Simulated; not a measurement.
# V(100) / 1 layer Au(100) / V(100): resistance against film thickness, part 2 of 2

Wanted: interface resistance and thickness dependence for V(100) / 1 layer Au(100) / V(100).

unnamed code; plane-wave DFT, LDA, PAW files; ballistic transport by layer matching (Landauer), zero bias.

So far. Step 4 (With 5 layers, k-mesh 12×12×1, film layers 5): The conductance of the junction is 3.9e14 S/m², 19 % under the 4.8e14 S/m² of the last finished run.

**5. With 7 layers, k-mesh 12×12×1, film layers 7 (continued)**

Per spin. Table of transmission, zone mean by energy, zero at the Fermi level:

```
energy (eV)  transmission, zone mean
     -0.270                    0.504
     -0.234                    0.509
     -0.198                    0.504
     -0.162                    0.490
     -0.126                    0.475
     -0.090                    0.462
     -0.054                    0.447
     -0.018                    0.432
      0.018                    0.439
      0.054                    0.429
      0.090                    0.404
      0.126                    0.392
      0.162                    0.405
      0.198                    0.378
      0.234                    0.390
      0.270                    0.350
```

The conductance of the junction is 3.7e14 S/m², 5.7 % under the 3.9e14 S/m² of the last finished run, within the error estimates, leads' steps apart, of 7.9 and 12 %.

**6. With 9 layers, k-mesh 12×12×1, film layers 9**

The stack now holds 9 film layers; the k-mesh follows the cell, and the energies span -0.27 to 0.27 eV.

System of this step: V(100) / 9 layers Au(100) / V(100). The cell holds 19 atoms: 10 V and 9 Au. Cell: a = 3.026 Å, b = 3.026 Å, c = 31.869 Å, α = 87.3°, β = 87.3°, γ = 90.0°. It derives from V and Au. Regions: lead, 10 atoms (10 V); films, 9 atoms (9 Au). The structure is stacked along c, and the current runs across the ab planes.

File input.yaml:

```yaml
crystal:
  lattice:
    - [3.026, 0.0, 0.0]
    - [0.0, 3.026, 0.0]
    - [1.513, 1.513, 31.7973365672]
  atoms:
    - { symbol: V, position: [0.9881043496, 0.9881043496, 0.0237913008] }
    - { symbol: V, position: [0.4643130487, 0.4643130487, 0.0713739025] }
    - { symbol: V, position: [0.9405217479, 0.9405217479, 0.1189565042] }
    - { symbol: V, position: [0.4167304471, 0.4167304471, 0.1665391058] }
    - { symbol: V, position: [0.8929391462, 0.8929391462, 0.2141217075] }
    - { symbol: Au, position: [0.3664831074, 0.3664831074, 0.2670337852] }
    - { symbol: Au, position: [0.8373623306, 0.8373623306, 0.3252753389] }
    - { symbol: Au, position: [0.3082415537, 0.3082415537, 0.3835168926] }
    - { symbol: Au, position: [0.7791207769, 0.7791207769, 0.4417584463] }
    - { symbol: Au, position: [0.25, 0.25, 0.5] }
    - { symbol: Au, position: [0.7208792231, 0.7208792231, 0.5582415537] }
    - { symbol: Au, position: [0.1917584463, 0.1917584463, 0.6164831074] }
    - { symbol: Au, position: [0.6626376694, 0.6626376694, 0.6747246611] }
    - { symbol: Au, position: [0.1335168926, 0.1335168926, 0.7329662148] }
    - { symbol: V, position: [0.6070608538, 0.6070608538, 0.7858782925] }
    - { symbol: V, position: [0.0832695529, 0.0832695529, 0.8334608942] }
    - { symbol: V, position: [0.5594782521, 0.5594782521, 0.8810434958] }
    - { symbol: V, position: [0.0356869513, 0.0356869513, 0.9286260975] }
    - { symbol: V, position: [0.5118956504, 0.5118956504, 0.9762086992] }
kpoints:
  mp_grid: { grid: [12, 12, 1] }
hamiltonian:
  xc: lda
scf:
  occupations: { method: fermi_dirac, width: 0.1 }
output:
  transmission:
    leads: [[0, 1]]
    kmesh: [24, 24]
    e_range: [-0.27, 0.27]
    de: 0.036
  write_potential: true
  write_density: true
  volumetric_format: npy
```

The run is started by

```console
dft run input.yaml --threads 4 --pin off --max-ram 8192MiB --backend cpu --events-out ev --progress --plain --runs-dir out
```

Elapsed: 3.9 min, on 4 threads of Arm Neoverse V2, shared host; peak memory 2.3 GiB; 14 min of CPU time.

This step gave:

```
free energy                                                                : -144388.8639 eV
energy at zero smearing                                                    : -144388.5568 eV
Fermi energy                                                               : 18.27 eV
step of the lead's potential                                               : 10.1 meV
ballistic conductance of the lead                                          : 2.16e15 S/m²
lead conductance per cell                                                  : 2.547 G₀
conductance of the junction                                                : 3.76e14 S/m²
junction conductance per cell                                              : 0.4449 G₀
estimated errors of the junction's conductance                             : 0, 1.3, 12.1, 9.2, 0.3 % (energy step, band edges, k-mesh, leads' steps, distance from neutral)
area resistance that the stack adds (contact term taken off, spin by spin) : 2.192 fΩ m²
```

Per spin. The transmission, zone mean by energy, zero at the Fermi level:

```
energy (eV)  transmission, zone mean
     -0.270                    0.461
     -0.234                    0.491
     -0.198                    0.474
     -0.162                    0.488
     -0.126                    0.469
     -0.090                    0.472
     -0.054                    0.454
     -0.018                    0.446
      0.018                    0.445
      0.054                    0.442
      0.090                    0.413
      0.126                    0.383
      0.162                    0.384
      0.198                    0.373
      0.234                    0.324
      0.270                    0.283
```

The conductance of the junction is 3.8e14 S/m², 2.2 % over the 3.7e14 S/m² of the last finished run, within the error estimates, leads' steps apart, of 12 and 12 %.

**7. All levels side by side**

Times are for 4 threads of Arm Neoverse V2, shared host. Results by setting:

```
no.  film layers  area resistance that the stack adds (contact term taken off, spin by spin) (fΩ m²)  conductance of the junction (S/m²)     time  memory (GiB)
  1            1                                                                              0.7520                             8.22e14  4.8 min           1.4
  2            3                                                                               1.601                             4.84e14  2.5 min           1.6
  3            5                                                                               2.096                             3.91e14  2.9 min           1.4
  4            7                                                                               2.250                             3.68e14  3.6 min           1.9
  5            9                                                                               2.192                             3.76e14  3.9 min           2.3
```

**8. Summary of results**

| Property | Result |
| --- | --- |
| area resistance, 1 layer | 0.752 fΩ m² |
| area resistance, 3 layers | 1.60 fΩ m² |
| area resistance, 5 layers | 2.10 fΩ m² |
| area resistance, 7 layers | 2.25 fΩ m² |
| area resistance, 9 layers | 2.19 fΩ m² |

The stack adds 0.75 fΩ m² with 1 layer and 2.2 fΩ m² with 9. From 3 to 9 layers it grows by 37 %; nothing scatters inside a perfect film, so this is no ohmic growth, and the error estimates, with the leads' steps, cover part of it. Atoms sit on ideal sites and aren't relaxed. Spin-orbit coupling is left out, which matters for Au. The program's error estimates for the conductances, leads' steps apart, run from 3.3 to 12 %. Au(100) is stretched by 4.9 % in plane to fit V(100). 1 further run is left out: refused by the program, or repeats without effect or without named leads.

[Logs are printed without paths, hosts, clocks, repeated set-up lines and the standing remarks that a program may print on its own settings, such as how far it seeks lower states.]

[Hosts, paths, dates, database ids (printed as entryN), source tags and the programs' standing remarks are cut or masked in the printed files.]
